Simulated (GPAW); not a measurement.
Computed results, one entry a study. Some values are withheld and marked by numbers in brackets.

STM contrast on a 8-layer slab of Fe(100). The cell holds 8 atoms: 8 Fe. Cell: a = 2.870 Å, b = 2.870 Å, c = 24.045 Å, α = 90.0°, β = 90.0°, γ = 90.0°. Vacuum lies along c. The calculation used GPAW, PAW setups; slab in vacuum (and 1 further level or step) in GPAW 26.7.0, with mode pw, cutoff 400 eV, PBE, k mesh (11, 11), fermi-dirac smearing, smearing width 0.1 eV, nbands 160, dipole on, probe 4.8 Å, height 3.5 Å, STM (-1.5, 2) V, collinear spin, starting moments 2.5 2.5 2.5 2.5 2.5 2.5 2.5 2.5 μB in one of its runs. The work function, both faces is 3.89 eV and the dipole along the normal is -0.0011 e Å, near the numerical noise. The corrugation at -1.5 V is [1] and the corrugation at 2 V is 0.0847 Å. It took 3 runs, 2 h in all on 1 thread of Arm Neoverse V2, shared host (the runs of this entry). The images are of Tersoff-Hamann type: an s-wave tip, no tip-sample forces, heights closer than in a microscope. One magnetic start was tried; another order may lie lower. The in-plane lattice was kept as typed, which isn't the functional's own and leaves some strain; spin-orbit coupling and temperature are left out.

**Question.** What are the withheld values?

[1] corrugation at -1.5 V (Fe(100)): 0.0330 Å as printed, 0.020 Å or less without short-wave noise. At -1.5 V GPAW's map carries short-wave noise, which can't be real at this height: without waves under 1.5 Å it spans 0.020 Å against 0.033 Å printed. The reading below uses the filtered value, which may still be too high.

[Hosts, paths, dates, database ids (printed as entryN), source tags and the programs' standing remarks are cut or masked in the printed files.]
